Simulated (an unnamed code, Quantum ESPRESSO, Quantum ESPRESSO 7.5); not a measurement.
# Evanescent states of MgSe, rock salt type, lattice constant set to 5.345 Å

Wanted: the complex band structure of MgSe, rock salt type, lattice constant set to 5.345 Å, as for a tunnel barrier.

Calculated with Quantum ESPRESSO 7.5; plane-wave DFT, PBE, PseudoDojo norm-conserving pseudopotentials (cross-check by the unnamed code with PAW datasets).

The structure was built from a prototype and need not be the compound's stable phase.

## Step 1: The structure

Symmetry: Fm-3m, No. 225, cubic system. The conventional cell has a = 5.345 Å, b = 5.345 Å, c = 5.345 Å, α = 90.00°, β = 90.00°, γ = 90.00°. Mg has 6 Se at 2.67 Å nearest. Se has 6 Mg at 2.67 Å nearest. Farther neighbours and most contacts between anions are not listed.

## Step 2: Ground state

pwcond needs a cell whose third axis lies along the current and stands perpendicular to the other two.

File scf.in:

```
&control
  prefix = 'scf'
  outdir = './out'
  pseudo_dir = './pseudo'
  calculation = 'scf'
  tprnfor = .true.
/
&system
  ibrav = 0
  nat = 4
  ntyp = 2
  ecutwfc = 78
  ecutrho = 312
  occupations = 'fixed'
  nbnd = 30
/
&electrons
  conv_thr = 1e-09
  mixing_beta = 0.6
  electron_maxstep = 120
/
ATOMIC_SPECIES
  Mg  24.3050  Mg.dojo-sr-pbe-0.4.1-standard.upf
  Se  78.9710  Se.dojo-sr-pbe-0.4.1-standard.upf
CELL_PARAMETERS angstrom
  3.77948574544210 0.00000000000000 0.00000000000000
  0.00000000000000 3.77948574544210 0.00000000000000
  0.00000000000000 0.00000000000000 5.34500000000000
ATOMIC_POSITIONS crystal
  Mg  0.000000000000 0.000000000000 0.000000000000
  Se  0.500000000000 0.500000000000 0.000000000000
  Mg  0.500000000000 0.500000000000 0.500000000000
  Se  0.000000000000 0.000000000000 0.500000000000
K_POINTS automatic
  6 6 6 0 0 0
```

Launch:

```
$ OMP_NUM_THREADS=1 mpirun -n 2 pw.x -nk 2 -in scf.in > scf.out
```

Log:

```text
Program PWSCF v.7.5 starts
[citation notice left out]

     Parallel version (MPI & OpenMP), running on       2 processor cores
     Number of MPI processes:                 2
     Threads/MPI process:                     1

     MPI processes distributed on     1 nodes
[...]
Current dimensions of program PWSCF are:
     Max number of different atomic species (ntypx) = 10
     Max number of k-points (npk) =  40000
     Max angular momentum in pseudopotentials (lmaxx) =  4
     Found identity + ( -0.5000 -0.5000 -0.5000) symmetry
     This is a supercell, fractional translations are disabled
     Message from routine setup:
     using ibrav=0 with symmetry is DISCOURAGED, use correct ibrav instead

     K-points division:     npool     =       2
     Subspace diagonalization in iterative solution of the eigenvalue problem:
     a serial algorithm will be used

     G-vector sticks info
     --------------------
     sticks:   dense  smooth     PW     G-vecs:    dense   smooth      PW
     Sum        1265    1265    373                48017    48017    7531

     Using Slab Decomposition

     bravais-lattice index     =            0
     lattice parameter (alat)  =       7.1422  a.u.
     unit-cell volume          =     515.2402 (a.u.)^3
     number of atoms/cell      =            4
     number of atomic types    =            2
     number of electrons       =        52.00
     number of Kohn-Sham states=           30
     kinetic-energy cutoff     =      78.0000  Ry
     charge density cutoff     =     312.0000  Ry
     scf convergence threshold =      1.0E-09
     mixing beta               =       0.6000
     number of iterations used =            8  plain     mixing
     Exchange-correlation= PBE
                           (   1   4   3   4   0   0   0)

     celldm(1)=   7.142193  celldm(2)=   0.000000  celldm(3)=   0.000000
     celldm(4)=   0.000000  celldm(5)=   0.000000  celldm(6)=   0.000000

     crystal axes: (cart. coord. in units of alat)
               a(1) = (   1.000000   0.000000   0.000000 )
               a(2) = (   0.000000   1.000000   0.000000 )
               a(3) = (   0.000000   0.000000   1.414214 )

     reciprocal axes: (cart. coord. in units 2 pi/alat)
               b(1) = (  1.000000  0.000000  0.000000 )
               b(2) = (  0.000000  1.000000  0.000000 )
               b(3) = (  0.000000  0.000000  0.707107 )

     PseudoPot. # 1 for Mg read from file:
     ./pseudo/Mg.dojo-sr-pbe-0.4.1-standard.upf
     Pseudo is Norm-conserving, Zval = 10.0
     Generated using ONCVPSP code by D. R. Hamann
     Using radial grid of 1510 points,  4 beta functions with:
                l(1) =   0
                l(2) =   0
                l(3) =   1
                l(4) =   1

     PseudoPot. # 2 for Se read from file:
     ./pseudo/Se.dojo-sr-pbe-0.4.1-standard.upf
     Pseudo is Norm-conserving + core correction, Zval = 16.0
     Generated using ONCVPSP code by D. R. Hamann
     Using radial grid of 1214 points,  6 beta functions with:
                l(1) =   0
                l(2) =   0
                l(3) =   1
                l(4) =   1
                l(5) =   2
                l(6) =   2

     atomic species   valence    mass     pseudopotential
     Mg               10.00    24.30500     Mg( 1.00)
     Se               16.00    78.97100     Se( 1.00)

     16 Sym. Ops., with inversion, found

   Cartesian axes

     site n.     atom                  positions (alat units)
         1        Mg     tau(   1) = (   0.0000000   0.0000000   0.0000000  )
         2        Se     tau(   2) = (   0.5000000   0.5000000   0.0000000  )
         3        Mg     tau(   3) = (   0.5000000   0.5000000   0.7071068  )
         4        Se     tau(   4) = (   0.0000000   0.0000000   0.7071068  )

     number of k points=    40
                       cart. coord. in units 2pi/alat
        k(    1) = (   0.0000000   0.0000000   0.0000000), wk =   0.0092593
        k(    2) = (   0.0000000   0.0000000   0.1178511), wk =   0.0185185
        k(    3) = (   0.0000000   0.0000000   0.2357023), wk =   0.0185185
        k(    4) = (   0.0000000   0.0000000  -0.3535534), wk =   0.0092593
        k(    5) = (   0.0000000   0.1666667   0.0000000), wk =   0.0370370
        k(    6) = (   0.0000000   0.1666667   0.1178511), wk =   0.0740741
        k(    7) = (   0.0000000   0.1666667   0.2357023), wk =   0.0740741
        k(    8) = (   0.0000000   0.1666667  -0.3535534), wk =   0.0370370
        k(    9) = (   0.0000000   0.3333333   0.0000000), wk =   0.0370370
        k(   10) = (   0.0000000   0.3333333   0.1178511), wk =   0.0740741
[...]
k(   40) = (  -0.5000000  -0.5000000  -0.3535534), wk =   0.0092593

     Dense  grid:    48017 G-vectors     FFT dimensions: (  45,  45,  60)

     Estimated max dynamical RAM per process >     106.15 MB

     Estimated total dynamical RAM >     200.58 MB

     Initial potential from superposition of free atoms

     starting charge      51.9983, renormalised to      52.0000
     Starting wfcs are   28 randomized atomic wfcs +    2 random wfcs

     total cpu time spent up to now is        3.6 secs

     per-process dynamical memory:    89.2 Mb

     Self-consistent Calculation

     iteration #  1     ecut=    78.00 Ry     beta= 0.60
     Davidson diagonalization with overlap
     ethr =  1.00E-02,  avg # of iterations =  4.1

     Threshold (ethr) on eigenvalues was too large:
     Diagonalizing with lowered threshold

     Davidson diagonalization with overlap
     ethr =  2.46E-04,  avg # of iterations =  3.0

     total cpu time spent up to now is       22.3 secs

     total energy              =    -722.85658176 Ry
     estimated scf accuracy    <       0.12387755 Ry

     iteration #  2     ecut=    78.00 Ry     beta= 0.60
[...]
total energy              =    -722.88079324 Ry
     estimated scf accuracy    <       0.00581057 Ry

     iteration #  3     ecut=    78.00 Ry     beta= 0.60
[...]
total energy              =    -722.88155276 Ry
     estimated scf accuracy    <       0.00064882 Ry

     iteration #  4     ecut=    78.00 Ry     beta= 0.60
[...]
total energy              =    -722.88161611 Ry
     estimated scf accuracy    <       0.00003214 Ry

     iteration #  5     ecut=    78.00 Ry     beta= 0.60
[...]
total energy              =    -722.88162382 Ry
     estimated scf accuracy    <       0.00000314 Ry

     iteration #  6     ecut=    78.00 Ry     beta= 0.60
[...]
total energy              =    -722.88162431 Ry
     estimated scf accuracy    <       0.00000008 Ry

     iteration #  7     ecut=    78.00 Ry     beta= 0.60
[...]
total energy              =    -722.88162434 Ry
     estimated scf accuracy    <       0.00000004 Ry

     iteration #  8     ecut=    78.00 Ry     beta= 0.60
[...]
total energy              =    -722.88162435 Ry
     estimated scf accuracy    <          2.7E-09 Ry

     iteration #  9     ecut=    78.00 Ry     beta= 0.60
[...]
total energy              =    -722.88162435 Ry
     estimated scf accuracy    <          2.2E-09 Ry

     iteration # 10     ecut=    78.00 Ry     beta= 0.60
[...]
End of self-consistent calculation

          k = 0.0000 0.0000 0.0000 (  5977 PWs)   bands (ev):

   -66.4332 -66.4327 -37.4811 -37.4808 -37.4801 -37.4798 -37.4710 -37.4710
   -37.4708 -37.4705 -37.4702 -37.4702 -33.1961 -33.1936 -33.1936 -33.1918
   -33.1917 -33.1917  -4.4082  -2.7757   4.2959   6.9503   6.9503   8.8803
     8.8807   8.8807  10.7932  11.8912  12.6866  16.3099

          k = 0.0000 0.0000 0.1179 (  5993 PWs)   bands (ev):

   -66.4332 -66.4327 -37.4812 -37.4810 -37.4801 -37.4799 -37.4710 -37.4710
   -37.4708 -37.4705 -37.4703 -37.4703 -33.1958 -33.1934 -33.1934 -33.1921
   -33.1918 -33.1918  -4.3197  -2.9154   4.5136   7.0454   7.0454   8.2326
     8.6948   8.6948  11.0859  12.6356  12.8225  15.7538

          k = 0.0000 0.0000 0.2357 (  5948 PWs)   bands (ev):

   -66.4331 -66.4327 -37.4812 -37.4810 -37.4801 -37.4798 -37.4708 -37.4708
   -37.4706 -37.4706 -37.4704 -37.4704 -33.1949 -33.1930 -33.1930 -33.1927
   -33.1921 -33.1921  -4.0669  -3.2664   5.1162   7.0931   7.3218   7.3218
     8.2507   8.2507  11.9242  13.2274  13.7637  14.7735

          k = 0.0000 0.0000-0.3536 (  5956 PWs)   bands (ev):

   -66.4331 -66.4327 -37.4812 -37.4812 -37.4800 -37.4799 -37.4706 -37.4706
   -37.4706 -37.4706 -37.4706 -37.4706 -33.1938 -33.1937 -33.1927 -33.1927
   -33.1925 -33.1925  -3.6902  -3.6902   6.0065   6.0065   7.7472   7.7472
     7.7472   7.7472  13.1453  13.1454  13.8894  13.8894

          k = 0.0000 0.1667 0.0000 (  6004 PWs)   bands (ev):

   -66.4332 -66.4326 -37.4810 -37.4809 -37.4803 -37.4799 -37.4711 -37.4711
   -37.4707 -37.4705 -37.4703 -37.4703 -33.1958 -33.1940 -33.1932 -33.1925
   -33.1922 -33.1917  -4.2338  -2.7631   4.5274   5.9593   7.1188   7.5618
     8.4915   8.8482  11.5269  13.0343  13.9177  15.7956

          k = 0.0000 0.1667 0.1179 (  5995 PWs)   bands (ev):

   -66.4331 -66.4327 -37.4811 -37.4810 -37.4803 -37.4800 -37.4710 -37.4709
   -37.4707 -37.4705 -37.4704 -37.4703 -33.1957 -33.1937 -33.1931 -33.1930
   -33.1919 -33.1918  -4.1505  -2.8815   4.5799   6.2367   6.9759   7.2078
     8.6915   8.6917  11.7738  13.1148  14.0377  16.1406

[...]
highest occupied, lowest unoccupied level (ev):     8.8807   10.7931

!    total energy              =    -722.88162435 Ry
     estimated scf accuracy    <          4.2E-12 Ry

     The total energy is the sum of the following terms:
     one-electron contribution =    -413.98517025 Ry
     hartree contribution      =     212.27372536 Ry
     xc contribution           =    -128.93048271 Ry
     ewald contribution        =    -392.23969675 Ry

     convergence has been achieved in  10 iterations

     Forces acting on atoms (cartesian axes, Ry/au):

     atom    1 type  1   force =     0.00000000    0.00000000    0.00000000
     atom    2 type  2   force =     0.00000000    0.00000000    0.00000000
     atom    3 type  1   force =     0.00000000    0.00000000    0.00000000
     atom    4 type  2   force =     0.00000000    0.00000000    0.00000000

     Total force =     0.000000     Total SCF correction =     0.000000

[...]
=------------------------------------------------------------------------------=
   JOB DONE.
=------------------------------------------------------------------------------=
```

Elapsed: 1.9 min, on 2 MPI ranks of Arm Neoverse N1, shared host; peak memory 0.28 GiB.

This step gave:

- free energy: -9835.3055 eV
- valence top, on the run's zero: 8.881 eV
- conduction bottom, on the run's zero: 10.79 eV
- gap by band count: 1.912 eV

The run needed 10 iterations to bring the estimated error under 1e-09 Ry.

(Continued in part 2 of 4.)

[Logs are printed without paths, hosts, clocks, repeated set-up lines and the standing remarks that a program may print on its own settings, such as how far it seeks lower states.]

[Hosts, paths, dates, database ids (printed as entryN), source tags and the programs' standing remarks are cut or masked in the printed files.]

[Maps of the electrostatic potential energy from the unnamed code leave out the sawtooth potential of an applied field or a dipole correction, so their vacuum need not be flat; planar profiles and work functions include it.]
